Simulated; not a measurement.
# The stack of 1T-SiS2 under 2H-WSe2, shifted by a third of the diagonal between two gates

Aim: screening and gap of the neutral stack of 1T-SiS2 under 2H-WSe2, shifted by a third of the diagonal between oppositely charged gates.

Program: an electronic-structure code. Level of theory: plane-wave DFT, PBE-D3(BJ), built-in PAW. Results are calculated unless marked as measured.

### Step 1. The structure

The cell holds 6 atoms: 2 S, 1 Si, 2 Se and 1 W. Its edges and angles: a = 3.310 Å, b = 3.310 Å, c = 48.179 Å, α = 90.0°, β = 90.0°, γ = 120.0°. Regions: layer 1: 1T-SiS2, 3 atoms (2 S and 1 Si); layer 2: 2H-WSe2, 3 atoms (2 Se and 1 W). Vacuum lies along c.

Coordinates:

```cif
data_structure
_symmetry_space_group_name_H-M 'P 1'
_symmetry_Int_Tables_number 1
_cell_length_a 3.3100
_cell_length_b 3.3100
_cell_length_c 48.1792
_cell_angle_alpha 90.000
_cell_angle_beta 90.000
_cell_angle_gamma 120.000
_cell_volume 457.14
loop_
_atom_site_label
_atom_site_type_symbol
_atom_site_fract_x
_atom_site_fract_y
_atom_site_fract_z
_atom_site_occupancy
S1 S 0.66667 0.33333 0.41097 1
Si2 Si 0.00000 0.00000 0.42953 1
S3 S 0.33333 0.66667 0.44809 1
Se4 Se 0.66667 0.33333 0.51140 1
W5 W 0.33333 0.66667 0.55022 1
Se6 Se 0.66667 0.33333 0.58903 1
```

### Step 2. Relaxing the slab

The starting cell is a guess, so the in-plane lattice and the atoms are relaxed first, with the slab cut off from its images along the normal.

The input, input.yaml:

```yaml
crystal:
  lattice:
    - [3.31, 0.0, 0.0]
    - [-1.655, 2.8665440865, 0.0]
    - [0.0, 0.0, 48.1792023162]
  atoms:
    - { symbol: S, position: [0.6666666667, 0.3333333333, 0.4109657082] }
    - { symbol: Si, position: [0.0, 0.0, 0.4295302993] }
    - { symbol: S, position: [0.3333333333, 0.6666666667, 0.4480948904] }
    - { symbol: Se, position: [0.6666666667, 0.3333333333, 0.5114002142] }
    - { symbol: W, position: [0.3333333333, 0.6666666667, 0.550217253] }
    - { symbol: Se, position: [0.6666666667, 0.3333333333, 0.5890342918] }
  periodic: [true, true, false]
kpoints:
  mp_grid: { grid: [12, 12, 1] }
hamiltonian:
  xc: pbe
  dispersion: d3bj
scf:
  occupations: { method: fermi_dirac, width: 0.05 }
  convergence: { dr2_threshold: 1.0e-09 }
relax:
  f_tol: 0.004
  max_steps: 90
  cell: {}
output:
  write_potential: true
  write_density: true
  volumetric_format: npy
```

On the command line:

```bash
$ dft run input.yaml --threads 4 --pin off --max-ram 6144MiB --backend cpu --events-out ev --progress --plain --runs-dir out
```

Numbers of over 12 decimals in the logs are rounded to 6 here.

The log of the run:

```text
Warning: relax.cell: scf.convergence.dr2_threshold = 1e-9 eV is looser than the 1.73818950154e-10 eV advised for a relaxation that steers and ends on the stress (1e-10 eV for each atom of the cell: 6, times the square of relax.cell.stress_2d_tol = 0.05 N/m over 18.6 Å (the atoms' height at the walk's start and 5 Å past either face), 2.691e-2 GPa, over a crystal's default 0.05). What an SCF threshold leaves in a stress goes as its square root, and in the free energy as the threshold itself, and one threshold admits the most on a small cell: [figures from the program's tests cut] Set scf.convergence.dr2_threshold to 1.73818950154e-10 eV or tighter. [rest of the remark cut]
Engine: dft, x86_64-unknown-linux-gnu
Pseudopotentials: kind: paw
Pseudopotential: S, paw, valence charge 6, recommended cutoff 420 eV (normal), S.paw
Pseudopotential: Si, paw, valence charge 4, recommended cutoff 420 eV (normal), Si.paw
Pseudopotential: Se, paw, valence charge 16, recommended cutoff 420 eV (normal), Se.paw
Pseudopotential: W, paw, valence charge 14, recommended cutoff 420 eV (normal), W.paw
Functional definition: PBE
  parameter kappa = 0.804
  parameter beta = 0.066725
  exchange = pbe_x(kappa = kappa, mu = beta*pi^2/3)
  correlation = pbe_c(beta = beta)
Crystal: 6 atoms, lattice volume = 457.137 Å³
Basis set: ecut = 420 eV, 9113 PW (Γ), exchange–correlation on 48×48×648 points (8 copies of the dense FFT grid, shifted against one another)
Bands: 38, of which v1, the nominal top of the filled ones, is band 31 counted from 1 (30 counted from 0)
Symmetry: 6 space group operations
Space group: P3m1 (ITA 156), of the structure as read, at distance tolerance 7.7e-5 Å
k-points: 19 of 144 (time reversal used)
Non-local potential: S, projectors of the file, l = 0: 2, l = 1: 2, l = 2: 2
Non-local potential: Si, projectors of the file, l = 0: 2, l = 1: 2, l = 2: 2
Non-local potential: Se, projectors of the file, l = 0: 2, l = 1: 2, l = 2: 3, l = 3: 1
Non-local potential: W, projectors of the file, l = 0: 3, l = 1: 2, l = 2: 2, l = 3: 1
PAW form: soft (Blöchl's): semilocal exchange-correlation on the pseudo side does not see the compensation charge
PAW one-centre angular grid: S, 110 points (default); XC on 64 Gauss nodes
PAW one-centre angular grid: Si, 110 points (default); XC on 64 Gauss nodes
PAW one-centre angular grid: Se, 590 points (default); XC on 64 Gauss nodes
PAW one-centre angular grid: W, 590 points (default); XC on 64 Gauss nodes
Initial density: superposition of atomic densities (neutral atoms: chi_scale 0, normalization atom), corrected by the library's trained network
Initial wavefunctions: pseudopotential atomic-orbital guess
Functional: x = pbe(κ = 0.804, μ = 0.219515), c = pbe(β = 0.066725)
SCF iter   1: F=—  HF=-23765.036734 eV  |F-HF|=—  |Δ(HF+E_count)|=         —  Δρ=2.56e-3  dr2=4.73e-1  ethr=1.77e-3  ⟨swp⟩=16.6  Hψ=5333  notcnv=0
preconditioner: auto → Resta (q_TF=auto, 1.956 Å⁻¹)  ε∞=2.2  [insulator: Δε(μ)=0.708 eV  Ē_g=9.107 eV  σ=0.050 eV  W_gap=1.00  n_scr=28 (ndim 8)  ℏωp=10.1 eV  f_vac=0.743  D(μ)=0.00/eV (n_scr^D=0)  ε∞_Penn≈2.2  vacuum switching on, ρ_ref=6.0e-3 e/Å³]
SCF iter   2: F=—  HF=-23765.115474 eV  |F-HF|=—  |Δ(HF+E_count)|=   7.87e-2  Δρ=5.11e-3  dr2=1.97e0  ethr=7.62e-4  ⟨swp⟩=4.2  Hψ=1358  notcnv=0  defer=27  recentre
preconditioner: auto → LDOS  [metal: Δε(μ)=0.110 eV  Ē_g=9.356 eV  σ=0.050 eV  W_gap=0.49  n_scr=28 (ndim 8)  ℏωp=10.1 eV  f_vac=0.743  D(μ)=0.35/eV (n_scr^D=4)  β→1.0]
SCF iter   3: F=—  HF=-23765.020537 eV  |F-HF|=—  |Δ(HF+E_count)|=   9.49e-2  Δρ=2.31e-3  dr2=4.28e-1  ethr=7.62e-4  ⟨swp⟩=3.9  Hψ=1266  notcnv=0  defer=27
SCF iter   4: F=—  HF=-23764.988966 eV  |F-HF|=—  |Δ(HF+E_count)|=   3.16e-2  Δρ=1.06e-3  dr2=1.47e-2  ethr=6.90e-4  ⟨swp⟩=2.4  Hψ=999  notcnv=0  defer=27
SCF iter   5: F=—  HF=-23764.988822 eV  |F-HF|=—  |Δ(HF+E_count)|=   1.45e-4  Δρ=4.52e-4  dr2=9.30e-4  ethr=2.38e-5  ⟨swp⟩=3.0  Hψ=1395  notcnv=0  defer=29
SCF iter   6: F=—  HF=-23764.989169 eV  |F-HF|=—  |Δ(HF+E_count)|=   3.47e-4  Δρ=2.88e-4  dr2=6.15e-4  ethr=1.50e-6  ⟨swp⟩=3.3  Hψ=1580  notcnv=0  defer=26
SCF iter   7: F=—  HF=-23764.989280 eV  |F-HF|=—  |Δ(HF+E_count)|=   1.11e-4  Δρ=2.01e-4  dr2=6.35e-4  ethr=9.91e-7  ⟨swp⟩=2.4  Hψ=926  notcnv=0  defer=26
SCF iter   8: F=—  HF=-23764.989256 eV  |F-HF|=—  |Δ(HF+E_count)|=   2.36e-5  Δρ=7.50e-5  dr2=7.06e-5  ethr=9.91e-7  ⟨swp⟩=1.8  Hψ=787  notcnv=0  defer=26
SCF iter   9: F=—  HF=-23764.989247 eV  |F-HF|=—  |Δ(HF+E_count)|=   9.33e-6  Δρ=2.16e-5  dr2=5.65e-6  ethr=1.14e-7  ⟨swp⟩=2.7  Hψ=1154  notcnv=0  defer=26
SCF iter  10: F=—  HF=-23764.989253 eV  |F-HF|=—  |Δ(HF+E_count)|=   6.16e-6  Δρ=9.23e-6  dr2=2.31e-6  ethr=9.11e-9  ⟨swp⟩=3.1  Hψ=1493  notcnv=0  defer=26
SCF iter  11: F=—  HF=-23764.989253 eV  |F-HF|=—  |Δ(HF+E_count)|=   3.30e-7  Δρ=3.24e-6  dr2=5.00e-8  ethr=3.73e-9  ⟨swp⟩=3.0  Hψ=1103  notcnv=0  defer=26
SCF iter  12: F=—  HF=-23764.989253 eV  |F-HF|=—  |Δ(HF+E_count)|=   1.65e-8  Δρ=1.72e-6  dr2=1.68e-8  ethr=8.06e-11  ⟨swp⟩=3.2  Hψ=1576  notcnv=0  defer=26
SCF iter  13: F=—  HF=-23764.989253 eV  |F-HF|=—  |Δ(HF+E_count)|=   8.17e-9  Δρ=7.76e-7  dr2=7.80e-9  ethr=2.71e-11  ⟨swp⟩=3.1  Hψ=1131  notcnv=0  defer=26
SCF iter  14: F=—  HF=-23764.989253 eV  |F-HF|=—  |Δ(HF+E_count)|=   1.23e-9  Δρ=3.57e-7  dr2=3.89e-9  ethr=1.26e-11  ⟨swp⟩=2.8  Hψ=953  notcnv=0  defer=26
SCF iter  15: F=-23764.989253 eV  HF=-23764.989253 eV  |F-HF|=8.00e-11  |Δ(HF+E_count)|=  1.09e-10  Δρ=1.40e-7  dr2=2.64e-10  ethr=1.61e-12  ⟨swp⟩=10.5  Hψ=5712  notcnv=0
SCF 1 converged in 15 iterations: F = -23764.989253 eV  dr2 = 2.64e-10
  greatest PAW one-centre occupation: 1.000 electrons in one spin orbital (limit 2), on the Se atom at site 3 (counted from 0), in its partial waves of l = 2
relax step   1: F+E_penalty+E_count = -23764.98925253 eV  Δ(F+E_penalty+E_count) = +0.000e0 eV  max|allowed force component| = 6.170e0 eV/Å  Δτ_max = 0.0000 Å  P = +14.442 N/m  Ω = 457.137 Å³  fix = [c, alpha, beta]  reactions: c +0.000 N/m  (15 SCF iters, accepted)
Crystal: 6 atoms, lattice volume = 458.681 Å³
Initial density: handed on by an earlier stage of this run
Initial wavefunctions: those handed on with the density
iter 1 solved again at ethr=8.88e-4 eV; its pass at ethr=3.10e-3 eV (dr2=5.50e-1 eV) is discarded
SCF iter   1: F=—  HF=-23767.447783 eV  |F-HF|=—  |Δ(HF+E_count)|=         —  Δρ=8.21e-3  dr2=5.43e-1  ethr=8.88e-4  ⟨swp⟩=2.0  Hψ=5012  notcnv=0
[...]
relax step   3: F+E_penalty+E_count = -23768.22589980 eV  Δ(F+E_penalty+E_count) = -8.908e-1 eV  max|allowed force component| = 8.762e-1 eV/Å  Δτ_max = 0.1945 Å  P = +0.560 N/m  Ω = 451.827 Å³  energy of the carried Pulay correction = +1.791e-4 eV  fix = [c, alpha, beta]  reactions: c +0.000 N/m  (11 SCF iters, accepted)
[...]
relax step   4: F+E_penalty+E_count = -23768.24157206 eV  Δ(F+E_penalty+E_count) = -1.567e-2 eV  max|allowed force component| = 8.021e-1 eV/Å  Δτ_max = 0.2000 Å  P = +0.425 N/m  Ω = 444.627 Å³  energy of the carried Pulay correction = +4.254e-4 eV  fix = [c, alpha, beta]  reactions: c +0.000 N/m  (11 SCF iters, accepted)
[...]
relax step   5: F+E_penalty+E_count = -23768.27245247 eV  Δ(F+E_penalty+E_count) = -3.088e-2 eV  max|allowed force component| = 1.104e-1 eV/Å  Δτ_max = 0.1965 Å  P = -0.511 N/m  Ω = 449.778 Å³  energy of the carried Pulay correction = +2.488e-4 eV  fix = [c, alpha, beta]  reactions: c -0.000 N/m  (13 SCF iters, accepted)
[...]
relax step   6: F+E_penalty+E_count = -23768.28399716 eV  Δ(F+E_penalty+E_count) = -1.154e-2 eV  max|allowed force component| = 7.144e-2 eV/Å  Δτ_max = 0.1407 Å  P = -0.183 N/m  Ω = 448.807 Å³  energy of the carried Pulay correction = +2.819e-4 eV  fix = [c, alpha, beta]  reactions: c -0.000 N/m  (11 SCF iters, accepted)
[...]
relax step   7: F+E_penalty+E_count = -23768.28462738 eV  Δ(F+E_penalty+E_count) = -6.302e-4 eV  max|allowed force component| = 1.652e-2 eV/Å  Δτ_max = 0.0265 Å  P = +0.015 N/m  Ω = 448.107 Å³  energy of the carried Pulay correction = +3.058e-4 eV  fix = [c, alpha, beta]  reactions: c +0.000 N/m  (10 SCF iters, accepted)
[...]
relax step   8: F+E_penalty+E_count = -23768.28466949 eV  Δ(F+E_penalty+E_count) = -4.211e-5 eV  max|allowed force component| = 1.618e-3 eV/Å  Δτ_max = 0.0061 Å  P = -0.001 N/m  Ω = 448.131 Å³  energy of the carried Pulay correction = +3.050e-4 eV  fix = [c, alpha, beta]  reactions: c -0.000 N/m  (8 SCF iters, accepted)
Initial wavefunctions: pseudopotential atomic-orbital guess (no wavefunctions were taken with the density)
iter 1 solved again at ethr=2.20e-7 eV; its pass at ethr=3.10e-3 eV (dr2=1.37e-4 eV) is discarded
SCF iter   1: F=—  HF=-23768.284420 eV  |F-HF|=—  |Δ(HF+E_count)|=         —  Δρ=1.22e-5  dr2=9.79e-8  ethr=2.20e-7  ⟨swp⟩=6.4  Hψ=8566  notcnv=0
eigensolver tolerance schedule: the retry pair's looser diagonalisation over-reported the residual by 1394.15 of it (diagonalisation noise at 0.11 of the residual, at the tolerance the schedule requests for it); recorded, not acted on — ethr = c·dr2/N_el stays at c = 1.0e-1
preconditioner: auto → LDOS  [insulator: Δε(μ)=0.239 eV  Ē_g=9.319 eV  σ=0.050 eV  W_gap=0.83  n_scr=30 (ndim 8)  ℏωp=10.2 eV  f_vac=0.735  D(μ)=0.11/eV (n_scr^D=2)  ε∞_Penn≈2.2  β→1.0]
SCF iter   2: F=—  HF=-23768.284369 eV  |F-HF|=—  |Δ(HF+E_count)|=   5.11e-5  Δρ=2.16e-6  dr2=7.77e-8  ethr=1.58e-10  ⟨swp⟩=5.1  Hψ=2469  notcnv=0
SCF iter   3: F=—  HF=-23768.284369 eV  |F-HF|=—  |Δ(HF+E_count)|=   1.06e-8  Δρ=2.54e-6  dr2=1.29e-7  ethr=1.25e-10  ⟨swp⟩=3.0  Hψ=1499  notcnv=0
SCF iter   4: F=—  HF=-23768.284369 eV  |F-HF|=—  |Δ(HF+E_count)|=   1.52e-8  Δρ=7.21e-7  dr2=7.87e-9  ethr=1.25e-10  ⟨swp⟩=2.9  Hψ=1124  notcnv=0
SCF iter   5: F=—  HF=-23768.284369 eV  |F-HF|=—  |Δ(HF+E_count)|=   2.23e-9  Δρ=2.64e-7  dr2=1.76e-9  ethr=1.27e-11  ⟨swp⟩=4.0  Hψ=1734  notcnv=0
SCF iter   6: F=-23768.284369 eV  HF=-23768.284369 eV  |F-HF|=2.80e-10  |Δ(HF+E_count)|=  3.09e-10  Δρ=9.76e-8  dr2=6.38e-11  ethr=1.61e-12  ⟨swp⟩=17.1  Hψ=6016  notcnv=0
SCF 9 converged in 6 iterations: F = -23768.284369 eV  dr2 = 6.38e-11
relax step   9: F+E_penalty+E_count = -23768.28436851 eV  Δ(F+E_penalty+E_count) = +3.010e-4 eV  max|allowed force component| = 1.585e-3 eV/Å  Δτ_max = 0.0000 Å  P = -0.003 N/m  Ω = 448.131 Å³  fix = [c, alpha, beta]  reactions: c -0.000 N/m  stress off target by 2.97e-3 N/m on what of the cell is left free  SCF on the basis re-selected at this cell (its energy is not comparable with the rows above)  (6 SCF iters)
basis re-selected at this cell: Δ(F+E_penalty+E_count) = +3.010e-4 eV, ΔP = -0.001 N/m vs the last step (what re-selecting the basis moved, of the pressure what is left beyond the Pulay correction that the steps carried, after the strain that the cell walked since its last selection, with what the two solves' SCF thresholds leave and, on support functions, any second-order correction that the steps lacked; it is no m [...]
WARN: The output density's exchange-correlation potential varies sharply where the density is thin. Do not read a vacuum level from v_tot or v_xc, or from such a field of the output density. On a cell that repeats whose density bears no net charge and no dipole along the vacuum's axis use v_es (v_loc + v_h of the components); under efield.dipole_correction with no amplitude use v_es + v_field, which holds any externa [...]
SCF converged after 6 iterations
Free energy (F): -23768.284369 eV
Harris-Foulkes:  -23768.284369 eV  (|F-HF|=2.80e-10)
Internal energy: -23768.283198 eV  (E = F + TS)
E sigma→0 (E₀):  -23768.283783 eV
Entropy (-TS):   -0.001170 eV (-0.195 meV/atom)
Fermi energy:    -5.037374 eV
--- Per-component energies (eV) ---
  E_band       = -1849.884204
  E_kinetic    = 949.306732
  E_local      = -330575.526462  (includes V_loc(G=0)·N_el)
  E_nonlocal   = -1109.332673
  E_hartree    = 164623.521117
  E_xc         = -727.820324
  E_vxc        = -661.084446  (∫ρ·V_xc dr)
  E_paw        = -14098.776525  (= ΣΔE_a)
  E_vpaw       = 299.711304  (= ΣTr[D̂ρ^β])
  E_aug_tail   = -0.001252  (compensation charges beyond the density's cutoff)
  E_ewald      = 157172.454060
  E_disp       = -2.107871  (pairwise vdW)
  E_smearing   = -0.001170  (= −TS)
  E_closure    = -0.000000  (closes the sum)
  Σ components = -23768.284369   (vs F -23768.284369, Δ=0.00e0)
--- Forces (eV/Å), atoms counted from 1 ---
  atom   1  S      0.00000000    -0.00000000     0.00158458
  atom   2  Si     0.00000000    -0.00000000    -0.00039273
  atom   3  S      0.00000000     0.00000000    -0.00145673
  atom   4  Se     0.00000000    -0.00000000    -0.00015563
  atom   5  W      0.00000000     0.00000000    -0.00049088
  atom   6  Se     0.00000000    -0.00000000     0.00091115
  max |Σ_I F_I| component: 2.37e-7 eV/Å
--- 2D stress c σ (N/m, compression-positive) ---
       -0.002970      -0.000000      -0.000000
       -0.000000      -0.002970       0.000000
       -0.000000       0.000000      -0.000000
  P = ½ c Tr σ = -0.0030 N/m
--- Band table (eV; the first three rows and the last of 19) ---
  k-point 0: bands = [... 27 lower, -6.7289, -6.2777, -6.2777, -5.4078, -2.2640, -2.1259, -2.1259, -1.9824, ... 3 higher]
  k-point 1: bands = [... 27 lower, -6.4689, -6.4124, -6.2072, -5.4452, -2.4333, -2.3724, -2.1198, -2.0281, ... 3 higher]
  k-point 2: bands = [... 27 lower, -6.8835, -6.3801, -6.3390, -5.6730, -2.9815, -2.6728, -2.4975, -2.4248, ... 3 higher]
  k-point 18: bands = [... 27 lower, -7.7382, -7.4244, -7.2760, -5.1469, -3.4230, -3.3439, -2.2851, -1.6753, ... 3 higher]
  the weakly bound empty levels are not read free of the cell's end (no_gap_told)
--- Relaxed structure (8 steps of the walk, 8 accepted, 1 SCFs on fresh bases) ---
  F+E_penalty+E_count = -23768.28436851 eV   max|allowed force component| = 1.585e-3 eV/Å   (the final SCF, on the basis selected at the relaxed cell)
  cell:  # Å, volume = 448.1312 Å³
    - [3.277234, 0.0, 0]
    - [-1.638617, 2.838168, 0]
    - [0, 0, 48.1792023162]
  atoms:
    - { symbol: S, position: [0.666667, 0.333333, 0.399832] }
    - { symbol: Si, position: [-2.886953332722265e-17, -1.8503717076816656e-17, 0.427281] }
    - { symbol: S, position: [0.333333, 0.666667, 0.454708] }
    - { symbol: Se, position: [0.666667, 0.333333, 0.517458] }
    - { symbol: W, position: [0.333333, 0.666667, 0.552470] }
    - { symbol: Se, position: [0.666667, 0.333333, 0.587494] }
```

Run time: 59 s. Hardware: 4 threads of AMD EPYC 9R14 (Zen 4), shared host; peak memory 0.99 GiB; 3.8 min of CPU time.

Relaxation path:

```csv
step,energy less that of the first step (eV),largest force component (eV/Å),volume (Å³)
1,0.0000,6.1699,457.14
2,-2.3459,3.8104,458.68
3,-3.2366,0.8762,451.83
4,-3.2523,0.8021,444.63
5,-3.2832,0.1105,449.78
6,-3.2947,0.0714,448.81
7,-3.2954,0.0165,448.11
8,-3.2954,0.0016,448.13
9*,-3.2951,0.0016,448.13
```

Relaxation steps marked * repeat the geometry before them on a plane-wave basis chosen anew for their cell, so energy and pressure can jump there.

Forces are held to the 6 operations that the run works with; a distortion that breaks them can't arise in this run.

```csv
cell as run,before,after,change
a (Å),3.310,3.277,-1.0 %
b (Å),3.310,3.277,-1.0 %
```

The atoms that moved most (Å, along periodic axes as changes of fractional coordinates times the final cell, across vacuum about the mean position):

```csv
atom,dx,dy,dz,length
S1,0.000,0.000,-0.536,0.536
S3,0.000,0.000,0.319,0.319
Se4,0.000,0.000,0.292,0.292
W5,0.000,0.000,0.109,0.109
Si2,0.000,0.000,-0.108,0.108
Se6,0.000,0.000,-0.074,0.074
```

Final coordinates:

```xyz
6
Lattice="3.2772 0.0000 0.0000 -1.6386 2.8382 0.0000 0.0000 0.0000 48.1792" Properties=species:S:1:pos:R:3
S     1.6386    0.9461   19.2636
Si    0.0000    0.0000   20.5860
S     0.0000    1.8921   21.9075
Se    1.6386    0.9461   24.9307
W     0.0000    1.8921   26.6176
Se    1.6386    0.9461   28.3050
```

This step gave:

```
energy at zero smearing : -23768.2838 eV
```

The lattice constant a goes from 3.310 to 3.277 Å.

(Continued in part 2 of 3.)

[Logs are printed without paths, hosts, clocks, repeated set-up lines and the standing remarks that a program may print on its own settings, such as how far it seeks lower states.]

[Hosts, paths, dates, database ids (printed as entryN), source tags and the programs' standing remarks are cut or masked in the printed files.]

[Maps of the electrostatic potential energy from the program leave out the sawtooth potential of an applied field or a dipole correction, so their vacuum need not be flat; planar profiles and work functions include it.]
